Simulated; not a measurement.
# Li on Nb(110), shortbridge start, 2x2 cell: work function, bands and core levels, part 3 of 4

What would XPS and UPS show for Li on Nb(110), shortbridge start, 2x2 cell?

DFT, PBE, plane-wave PAW, default files, scalar-relativistic.

So far, work function, upper face (eV): step 2 (the clean face) 4.48; step 3 (relaxation) 2.48.

**4. Layer-resolved bands, DOS and potential (continued)**

A(k,E), total over k along the path and E. Zero: Fermi level.

Ten even steps from '_' (0.01 eV⁻¹) to '@' (6.55 eV⁻¹), each cell a mean:
```
==..::::..::==**##**==::====..::..::----++++::----____----==
..::__::::::::--**==::::..::....::::----..----::::::..::::..
__::....========++**::..____--__::++====++--::..::++++::..__
==::::..--**##@@%%++==....--::::::==######::..--++::--==::==
::--==++**====**%%--..::::::--++++**====##@@++++--::..====::
__..++%%**========--....::__::##%%++======**##==::--**++..__
..::++++++====++==--==--....--++++++====++++++==--++++====..
@@%%**========::__--....==@@%%++========::::******==++++##@@
::......____..____--::__..::....____..______--==**####++::::
..::--::________..==++--::..::--..________::====******--==::
++==----::______--==++++====------..______==::====::__----==
--==--::--..__--::..++**++--==--..==____==..::..______..==--
--::::::..====--..::__--++--::::::..====::::..____________::
______::..........______________..::....::__________________
________..::::....______________....::::....________________
________..____..__________________..____::__________________
__________::::..____________________::::..__________________
____________..______________________________________________
____________________________________________________________
____________________________________________________________
____________________________________________________________
____________________________________________________________
```
Columns: k along the path (Å⁻¹) from 0 to 5.89 (not evenly spaced); rows upwards: E (eV) from -7.7 to 1.71.

A(k,E), top over k along the path and E. Zero: Fermi level.

Ten even steps from '0' (0.00 eV⁻¹) to '9' (1.76 eV⁻¹), each cell a mean:
```
625135596742652514458612310346
231513337523132341332235331342
031253336521004145334542276320
322134467451132223445212846633
234442236522222444224645432432
015644344312202664433775136410
124689997332113578999644355431
775555531311376555553376533357
111101100320011110110034554421
122100000353212210000133444342
554310003445554431000323210235
223221022134322223003110000022
111223321102311121331200000001
000121121000000012112000000000
000012320000000001331100000000
000000010000000001001000000000
000001100000000000110000000000
000000000000000000000000000000
000000000000000000000000000000
000000000000000000000000000000
000000000000000000000000000000
000000000000000000000000000000
```
Columns: k along the path (Å⁻¹) from 0 to 5.89 (not evenly spaced); rows upwards: E (eV) from -7.7 to 1.71.

A(k,E), middle over k along the path and E. Zero: Fermi level.

Ten even steps from '0' (0.00 eV⁻¹) to '9' (2.24 eV⁻¹), each cell a mean:
```
201001235321320100123311100212
010112223211010011221111110110
010144553410002015455210011100
422137897320131124887213200124
233554248211123456325953210342
014642122411102663222463233410
124421124253113532113433234331
986443320212498543332244445678
211000000310121100000034688422
112200000442111210000255789421
222220003453222231000326631532
454131022168545213003121000154
434113421313643311441220000014
000310111000000121011000000000
000121101000000011110200000000
000011021000000002002000000000
000002220000000001331000000000
000000100000000000010000000000
000000000000000000000000000000
000000000000000000000000000000
000000000000000000000000000000
000000000000000000000000000000
```
Columns: k along the path (Å⁻¹) from 0 to 5.89 (not evenly spaced); rows upwards: E (eV) from -7.7 to 1.71.

A(k,E), bottom over k along the path and E. Zero: Fermi level.

Ten even steps from '0' (0.00 eV⁻¹) to '9' (3.32 eV⁻¹), each cell a mean:
```
410301346631431121224434300334
120122225422111022221431221221
021033335520003014334110255210
313135688641121213665212512423
123555578212212455557955221331
014875445211102686554664235410
124543332332113544334454355331
875323310201387432321157644568
110000000220011000000023566421
123200001453212310000134554342
543320003345553231000323210224
233121022135423213003120000022
212113421102321221441210000002
000111111000000012012000000000
000012211000000011221100000000
000010010000000001001000000000
000001110000000000110000000000
000000000000000000000000000000
000000000000000000000000000000
000000000000000000000000000000
000000000000000000000000000000
000000000000000000000000000000
```
Columns: k along the path (Å⁻¹) from 0 to 5.89 (not evenly spaced); rows upwards: E (eV) from -7.7 to 1.71.

Peaks of A(k,E) at the labelled points: for each region the eleven nearest the zero at most, each over 6 % of that point's highest, less those above the energy where the solved bands run out; weight and spread sum the levels within three half widths or 0.3 eV, so near peaks share levels. Peaks of the spectral function, the first 40 of 122 rows:

```tsv
point	weight on	E (eV)	A (1/eV)	weight near the peak	rms spread of levels (eV)
(½,0)	total	-3.44	6.423	1.997	0.012
(½,0)	total	-2.7	6.476	1.999	0.016
(½,0)	total	-1.58	8.854	3.936	0.076
(½,0)	total	0.12	5.9	1.982	0.037
(½,0)	total	1.58	4.304	1.961	0.086
(½,0)	top	-3.44	1.026	0.312	0.013
(½,0)	top	-2.7	2.06	0.643	0.019
(½,0)	top	-1.46	1.91	0.846	0.077
(½,0)	top	0.12	1.454	0.491	0.043
(½,0)	top	1.58	1.58	0.73	0.088
(½,0)	middle	-3.44	3.052	0.963	0.012
(½,0)	middle	-2.7	0.998	0.29	0.015
(½,0)	middle	-1.6	3.247	1.326	0.076
(½,0)	middle	0.12	2.129	0.718	0.036
(½,0)	middle	1.6	0.749	0.333	0.082
(½,0)	bottom	-3.44	2.341	0.721	0.013
(½,0)	bottom	-2.7	3.417	1.066	0.013
(½,0)	bottom	-1.56	4.045	1.763	0.071
(½,0)	bottom	0.12	2.315	0.772	0.033
(½,0)	bottom	1.6	1.979	0.888	0.08
Γ	total	-1.6	3.882	1.123	0.022
Γ	total	-1.2	4.929	1.852	0.058
Γ	total	-0.54	4.384	1.999	0.089
Γ	total	-0.38	4.426	2	0.09
Γ	total	0.12	5.502	2.031	0.06
Γ	total	0.48	5.035	2.928	0.167
Γ	total	0.58	4.88	1.971	0.069
Γ	total	1.3	3.593	1.093	0.055
Γ	top	-3.8	1.276	0.417	0.043
Γ	top	-1.6	1.188	0.34	0.035
Γ	top	-1.12	2.957	1.066	0.051
Γ	top	-0.56	1.123	0.328	0.049
Γ	top	0.1	0.76	0.228	0.058
Γ	top	0.48	1.23	0.518	0.121
Γ	top	1.3	1.5	0.451	0.042
Γ	middle	-3.76	1.54	0.652	0.065
Γ	middle	-1.62	1.378	0.421	0.013
Γ	middle	-1.22	0.518	0.151	0.057
Γ	middle	-0.54	0.729	0.259	0.084
Γ	middle	0.18	2.3	1.232	0.156
```

The DOS has structure finer than the step of the table below, so its rows give means over 1 eV, whole bins alone (the curve runs from -30.0 to 1.43 eV). Peaks (eV: height): total -2.7: 23.2, -1.5: 33.0; Nb 4d -2.4: 19.2, -1.5: 31.6; Nb 5s -3.4: 4.99, -0.4: 2.80; Nb 5p* -2.4: 0.455, 0.1: 1.17, 1.1: 1.54; Li 2s -1.1: 0.590, 1.1: 0.437.

* holds the states left over by the projection beside any projected weight of its own, shared among the starred shells. The DOS by E, zero at the Fermi level; means over each step; values in states/eV/cell:

```tsv
E (eV)	total	Nb 4d	Nb 5s	Nb 5p*	Li 2s	Li 2p*	Nb 4p
-29	0.0475	1.1e-4	3.9e-5	0	0	0	0.0473
-28	0	0	0	0	0	0	0
-27	0	0	0	0	0	0	0
-26	0	0	0	0	0	0	0
-25	0	0	0	0	0	0	0
-24	0	0	0	0	0	0	0
-23	0	0	0	0	0	0	0
-22	0	0	0	0	0	0	0
-21	0	0	0	0	0	0	0
-20	0	0	0	0	0	0	0
-19	0	0	0	0	0	0	0
-18	0	0	0	0	0	0	0
-17	0	0	0	0	0	0	0
-16	0	0	0	0	0	0	0
-15	0	0	0	0	0	0	0
-14	0	0	0	0	0	0	0
-13	0	0	0	0	0	0	0
-12	0	0	0	0	0	0	0
-11	0	0	0	0	0	0	0
-10	0	0	0	0	0	0	0
-9	0	0	0	0	0	0	0
-8	0	0	0	0	0	0	0
-7	0	0	0	0	0	0	0
-6	0.0739	3.3e-4	0.0725	8.8e-4	2.1e-4	1.3e-5	0
-5	1.11	0.0291	1.05	0.0267	0.00415	1.9e-4	0
-4	3.46	0.971	2.36	0.0999	0.0213	5.9e-4	0
-3	18.0	13.6	4.00	0.321	0.0429	0.00300	0
-2	18.7	16.9	1.32	0.352	0.0679	0.00596	0
-1	27.0	24.7	1.37	0.607	0.311	0.0190	0
0	21.8	18.4	2.28	0.966	0.144	0.0437	0
```

Sums over each group's atoms; a table of it gives point samples, which can step over narrow peaks. Table of DOS of the group by E, zero at the Fermi level; 7 of 13 lines; values in states/eV:

```tsv
E (eV)	layer 1: Nb 4d	other layers: Nb 4d	layer 2: Nb 4d	layer 3: Nb 4d	layer 1: Nb 5s	other layers: Nb 5s	layer 3: Nb 5s
-8	0	0	0	0	0	0	0
-6	0	0	0	0	9.7e-5	7.3e-5	1.9e-4
-4	0.0914	0.0781	0.0945	0.0809	0.572	0.502	0.613
-2	3.31	3.05	2.99	3.14	0.353	0.327	0.155
0	5.35	5.39	4.33	4.28	0.857	0.796	0.462
```

Simulated valence spectra by photon energy, shown to 13 eV, since a deeper line would dwarf them at some energies; the 100 % can be that line's tail at the edge; this run's widths, added to any smearing of the DOS itself: Gaussian 0.6 eV, Lorentzian 0.05 eV plus 0.05 an eV of depth. Table of intensity by binding energy, zero at the Fermi level; values in % of the maximum within 13 eV:

```tsv
binding energy (eV)	21.2 eV	60 eV	400 eV	1486.7 eV	5414.7 eV
-1.0	1.07	1.10	1.11	1.18	1.49
-0.5	4.77	4.79	4.85	4.99	5.74
0.0	43.6	43.1	44.1	45.1	50.5
0.5	83.1	81.8	83.8	85.6	93.8
1.0	94.4	94.8	94.6	95.0	97.4
1.5	93.1	92.8	93.1	92.8	92.1
2.0	63.4	63.0	63.7	64.3	68.4
2.5	64.5	64.2	65.6	67.5	80.5
3.0	49.8	50.4	51.2	53.7	72.2
3.5	25.5	26.7	26.9	29.3	47.8
4.0	6.47	7.82	7.47	9.25	22.7
4.5	2.05	3.07	2.76	4.03	13.5
5.0	1.01	1.66	1.48	2.32	8.47
5.5	0.610	0.983	0.884	1.37	4.83
6.0	0.420	0.565	0.534	0.740	1.98
6.5	0.314	0.401	0.387	0.518	1.17
7.0	0.246	0.322	0.311	0.427	0.954
7.5	0.199	0.272	0.261	0.373	0.851
8.0	0.165	0.237	0.227	0.338	0.796
8.5	0.139	0.212	0.201	0.315	0.766
9.0	0.119	0.194	0.183	0.299	0.752
9.5	0.103	0.181	0.169	0.289	0.750
10.0	0.0896	0.171	0.159	0.283	0.756
10.5	0.0790	0.164	0.151	0.281	0.770
11.0	0.0702	0.159	0.145	0.281	0.789
11.5	-	0.156	0.142	0.284	0.814
12.0	-	0.155	0.140	0.289	0.845
12.5	-	0.155	0.139	0.297	0.880
```

Maxima picked by a test of local sharpness, so broad peaks and shoulders can be missing; peaks within 0.45 eV of a curve's cut are left out. Valence peaks, by row:

```tsv
photon energy (eV)	binding energy (eV)	height (% of the maximum within 13 eV)	main shell	its share (%)
21.2	2.45	64.83	Nb 4d	99.84
21.2	1.25	100	Nb 4d	99.73
60	2.45	64.39	Nb 4d	96.77
60	1.25	100	Nb 4d	97.35
400	2.45	65.81	Nb 4d	97.98
400	1.25	100	Nb 4d	99.32
1487	2.5	67.62	Nb 4d	94.47
1487	1.25	100	Nb 4d	98.35
5415	2.6	81.22	Nb 4d	71.68
5415	1.25	100	Nb 4d	91.31
```

From the Fermi level. The planar mean, electrostatic potential by z:

```tsv
z (Å)	planar mean, electrostatic potential (eV)
0.0	3.35
0.5	3.77
1.0	4.20
1.5	4.53
2.0	4.53
2.5	4.53
3.0	4.53
3.5	4.52
4.0	4.51
4.5	4.46
5.0	4.30
5.5	3.83
6.0	2.44
6.5	-1.58
7.0	-13.3
7.5	-21.5
8.0	-12.9
8.5	-1.92
9.0	-4.09
9.5	-17.0
10.0	-20.3
10.5	-8.34
11.0	-1.21
11.5	-7.88
12.0	-20.1
12.5	-17.4
13.0	-4.69
13.5	-2.85
14.0	-14.4
14.5	-21.6
15.0	-11.8
15.5	-0.851
16.0	2.26
16.5	1.94
17.0	1.33
17.5	2.00
18.0	2.30
18.5	2.41
19.0	2.46
19.5	2.47
20.0	2.48
20.5	2.49
21.0	2.49
21.5	2.49
22.0	2.49
22.5	2.49
23.0	2.53
23.5	2.95
```

Shapes are the site's partial DOS without matrix elements, which overweights lines from ligand s bands. The intensity, Nb L-beta2 by emission energy less the core level's binding energy, zero at the Fermi level; read off at these points:

```tsv
emission energy less the core level's binding energy (eV)	intensity, Nb L-beta2 (% of the unpolarised maximum)
-29.0	0.262
-28.0	0.237
-27.0	0.230
-26.0	0.236
-25.0	0.250
-24.0	0.268
-23.0	0.291
-22.0	0.319
-21.0	0.351
-20.0	0.389
-19.0	0.435
-18.0	0.489
-17.0	0.555
-16.0	0.636
-15.0	0.735
-14.0	0.860
-13.0	1.02
-12.0	1.23
-11.0	1.51
-10.0	1.91
-9.0	2.49
-8.0	3.38
-7.0	4.89
-6.0	7.74
-5.0	14.2
-4.0	31.6
-3.0	64.1
-2.0	90.9
-1.3	99.9
-1.0	98.3
0.0	64.1
1.0	26.1
```

Shapes are the site's partial DOS without matrix elements, which overweights lines from ligand s bands. Emission peaks, by row:

```tsv
line	energy (eV)	height (%)
Nb L-beta2	-1.25	100
```

Recipe: projected DOS times atomic cross section and asymmetry factor (linear light, 54.7° from the polarisation), occupied states only, Fermi edge at 300 K, a Lorentzian width of 0.05 eV growing by 0.05 eV per eV of binding energy, and a resolution of 0.6 eV. Each atom is damped by exp[−depth/(λ cos θ)], θ = 0° from the normal, λ from the universal curve. Curves are cut 10 eV under the photon energy, above any shell that the free atom's threshold puts out of reach, or at the lower edge of the window: 11.2 eV at 21.2 eV, 30 eV at 60 eV, 30 eV at 400 eV, 30 eV at 1486.7 eV and 30 eV at 5414.7 eV. A star in tables and legends marks shells that hold the states left over by the projection (0.8 % of the filled ones), a stand-in for orbitals that the files don't project on. Matrix elements of the solid and inelastic losses aren't modelled, nor non-dipole terms, which matter above 3 keV.

How the area divides among the shells (%):

```tsv
shell	21.2 eV	60 eV	400 eV	1486.7 eV	5414.7 eV
Nb 5s	0.1	2.2	1.6	3.2	9.8
Nb 4p	0.0	19.2	16.5	35.1	60.4
Nb 4d	99.7	77.7	81.8	61.5	29.5
```

The window's lower edge cuts through Nb 4p, so the shares at energies that reach it are artefacts of the cut.

Cross sections used, in Mb an electron:

```tsv
shell	21.2 eV	60 eV	400 eV	1486.7 eV	5414.7 eV
Nb 5s	0.024	0.022	0.0019	2.0e-4	1.6e-5
Nb 4p	-	0.25	0.024	0.0026	1.2e-4
Nb 4d	5.1	0.14	0.017	6.5e-4	8.3e-6
```

Regions along c: top from 13.5 to 20.8 Å, middle from 10.4 to 13.5 Å, bottom from 3.5 to 10.4 Å.

States with weight above 0.08 nearest the zero at Γ of the zone, within the window kept, -5.6 to 1.7 eV (levels that the program groups as degenerate share a row):

```tsv
E (eV)	weight, total	weight, top	weight, middle	weight, bottom
-1.23	1.00	0.30	0.10	0.60
-1.12	0.85	0.77	0.05	0.03
-0.56	1.00	0.30	0.17	0.52
-0.38	1.00	0.03	0.09	0.89
0.09	0.99	0.15	0.41	0.43
0.20	0.96	0.06	0.44	0.46
0.47	0.98	0.29	0.36	0.33
0.61	0.99	0.17	0.49	0.33
1.30	0.94	0.42	0.20	0.29
1.45	0.13	0.02	0.05	0.06
```

States with weight above 0.08 nearest the zero at (0,½) of the zone, within the window kept, -5.6 to 1.7 eV (levels that the program groups as degenerate share a row):

```tsv
E (eV)	weight, total	weight, top	weight, middle	weight, bottom
-3.42	0.75	0.10	0.40	0.25
-3.00	1.00	0.26	0.17	0.57
-2.87	0.99	0.29	0.17	0.53
-2.43	0.99	0.26	0.21	0.52
-1.35	1.00	0.15	0.51	0.33
-0.73	0.99	0.28	0.32	0.40
-0.12	0.96	0.27	0.17	0.52
1.37	0.87	0.33	0.19	0.35
1.64	0.11	0.03	0.02	0.06
1.68	0.94	0.31	0.22	0.41
```

The largest force component on a free atom is 0.029 eV/Å, so the atoms are at rest for these settings too. At the Fermi level the DOS is 23.14 states/eV a cell, and on the broadened curves Nb 4d holds 84 % of the total there.

**5. Z+1 stand-in on atom 4**

System of this step: LiNb15Mo. The cell holds 17 atoms: 1 Li, 15 Nb and 1 Mo. Cell: a = 6.620 Å, b = 5.733 Å, c = 23.972 Å, α = 90.0°, β = 90.0°, γ = 54.7°. It derives from Nb. Regions: ad, 1 atom (1 Li); L1, 4 atoms (3 Nb and 1 Mo); L2, 4 atoms (4 Nb); L3, 4 atoms (4 Nb); rest, 4 atoms (4 Nb). Vacuum lies along c.

An atom with a screened core hole acts much like the next element, so total energies with that element on different sites give core-level shifts.

The input, input.yaml:

```yaml
crystal:
  lattice:
    - [6.62, 0.0, 0.0]
    - [3.31, 4.6810468915, 0.0]
    - [0.0, 0.0, 23.9715703372]
  atoms:
    - { symbol: Li, position: [0.2511610985, -0.0014391725, 0.7028822866] }
    - { symbol: Nb, position: [-0.0018321099, 0.0002563476, 0.6016520307] }
    - { symbol: Nb, position: [0.5018602071, 0.0002971355, 0.6016450578] }
    - { symbol: Mo, position: [0.001967493, 0.4963513807, 0.6037020025] }
    - { symbol: Nb, position: [0.4980694084, 0.5042183689, 0.6036077392] }
    - { symbol: Nb, position: [0.7502250367, 0.4998608724, 0.5082722528] }
    - { symbol: Nb, position: [0.2502350077, 0.4994881303, 0.5082717939] }
    - { symbol: Nb, position: [0.7502695084, -0.0002444607, 0.5071906241] }
    - { symbol: Nb, position: [0.2501093295, -0.0002811645, 0.5085112523] }
    - { symbol: Nb, position: [0.0, 0.0, 0.410508086] }
    - { symbol: Nb, position: [0.5, 0.0, 0.410508086] }
    - { symbol: Nb, position: [0.0, 0.5, 0.410508086] }
    - { symbol: Nb, position: [0.5, 0.5, 0.410508086] }
    - { symbol: Nb, position: [0.75, 0.5, 0.312870617] }
    - { symbol: Nb, position: [0.25, 0.5, 0.312870617] }
    - { symbol: Nb, position: [0.75, 0.0, 0.312870617] }
    - { symbol: Nb, position: [0.25, 0.0, 0.312870617] }
kpoints:
  mp_grid: { grid: [8, 8, 1] }
scf:
  occupations: { method: fermi_dirac, width: 0.05 }
  n_extra_bands: 16
hamiltonian:
  xc: pbe
  pseudopotentials: { kind: paw }
output:
  forces: true
  write_potential: true
  volumetric_format: []
efield:
  axis: 3
  dipole_correction: true
```

Command:

```bash
> dft run input.yaml --threads 8 --pin off --max-ram 20480MiB --backend cpu --events-out ev --progress --plain --runs-dir out
```

Numbers of over 12 decimals in the logs are rounded to 6 here.

The program printed:

```text
[...]
Crystal: 17 atoms, lattice volume = 742.844 Å³
Basis set: ecut = 420 eV, 14533 PW (Γ), exchange–correlation on 90×80×324 points (8 copies of the dense FFT grid, shifted against one another)
Bands: 122, of which v1, the nominal top of the filled ones, is band 106 counted from 1 (105 counted from 0)
Symmetry: 1 space group operations
[...]
k-points: 34 of 64 (time reversal used)
[...]
SCF iter   1: F=—  HF=-73437.498590 eV  |F-HF|=—  |Δ(HF+E_count)|=         —  Δρ=9.21e-3  dr2=1.23e1  ethr=1.77e-3  p=0.416 e·Å  D=1.01e-1 V/Å  ΔV_dip=-2.43 eV  dr2_dipole=1.54e0  V_vac-E_F(+/−)=2.51/4.94 eV  ⟨swp⟩=10.6  Hψ=20080  notcnv=0  defer=3
[...]
SCF iter   9: F=-73437.147841 eV  HF=-73437.147841 eV  |F-HF|=4.05e-9  |Δ(HF+E_count)|=   2.94e-8  Δρ=9.63e-7  dr2=1.16e-8  ethr=4.72e-11  p=0.362 e·Å  D=8.81e-2 V/Å  ΔV_dip=-2.11 eV  dr2_dipole=1.03e-10  V_vac-E_F(+/−)=2.42/4.53 eV  ⟨swp⟩=27.8  Hψ=33962  notcnv=0
[...]
SCF 1 converged in 9 iterations: F = -73437.147841 eV  dr2 = 1.16e-8
[...]
SCF converged after 9 iterations
Free energy (F): -73437.147841 eV
[...]
Internal energy: -73436.960004 eV  (E = F + TS)
E sigma→0 (E₀):  -73437.053923 eV
Entropy (-TS):   -0.187837 eV (-11.049 meV/atom)
Fermi energy:    5.036716 eV
Dipole field:    D = 0.088120 V/Å  (p = 0.361753 e·Å, saw-weighted, corrected)
Work function:   Φ+ = 2.4162 eV   Φ− = 4.5285 eV
[...]
--- Forces (eV/Å), atoms counted from 1 ---
  atom   1  Li    -0.00095411     0.06538777    -0.06699287
  atom   2  Nb     0.01545992    -0.01803376     0.05306162
  atom   3  Nb    -0.01589514    -0.01842564     0.05083274
  atom   4  Mo     0.00018748    -0.06217419    -0.70169121
  atom   5  Nb    -0.00118310     0.01279678    -0.05702129
  atom   6  Nb     0.22609577     0.01364428     0.35963718
  atom   7  Nb    -0.22675053     0.03072320     0.36060219
  atom   8  Nb    -0.00276509     0.09434611     0.03803519
  atom   9  Nb     0.00448181    -0.10594067     0.03528918
  atom  10  Nb     0.04751246    -0.00224768    -0.44335698
  atom  11  Nb    -0.04657283    -0.00203784    -0.44128590
  atom  12  Nb     0.00031950    -0.00173387    -0.44388646
  atom  13  Nb     0.00056103    -0.00682926    -0.51211497
  atom  14  Nb    -0.01610479     0.00295680     0.44478428
  atom  15  Nb     0.01592864     0.00196967     0.44462055
  atom  16  Nb     0.00005927    -0.00490774     0.42981976
  atom  17  Nb    -0.00038045     0.00050547     0.44964323
  max |Σ_I F_I| component: 2.38e-5 eV/Å
--- Band table (eV; the first three rows and the last of 34) ---
  k-point 0: bands = [... 102 lower, 5.1192, 5.1751, 5.2329, 5.4542, 5.5926, 6.2890, 6.3563, 6.4342, ... 12 higher]
  k-point 1: bands = [... 102 lower, 5.1805, 5.2186, 5.2377, 5.3474, 5.5126, 5.9196, 6.0257, 6.0667, ... 12 higher]
  k-point 2: bands = [... 102 lower, 5.0606, 5.0675, 5.0971, 5.2866, 5.3448, 5.3690, 5.4444, 5.5178, ... 12 higher]
  k-point 33: bands = [... 102 lower, 4.6184, 4.6824, 4.6958, 4.7181, 4.7261, 4.9548, 5.0855, 5.2467, ... 12 higher]
```

The job ended after 79 s (8 threads of Arm Neoverse V1, shared host; peak memory 4.6 GiB).

This step gave:

```yaml
free_energy: -73437.1478 eV
energy_at_zero_smearing: -73437.0539 eV
smearing_term_ts: 0.1878 eV
fermi_energy: 5.037 eV
```

(Part 3 of 4 ends here.)

[Logs are printed without paths, hosts, clocks, repeated set-up lines and the standing remarks that a program may print on its own settings, such as how far it seeks lower states.]

[Hosts, paths, dates, database ids (printed as entryN), source tags and the programs' standing remarks are cut or masked in the printed files.]

[Maps of the electrostatic potential energy from the program leave out the sawtooth potential of an applied field or a dipole correction, so their vacuum need not be flat; work functions include it.]
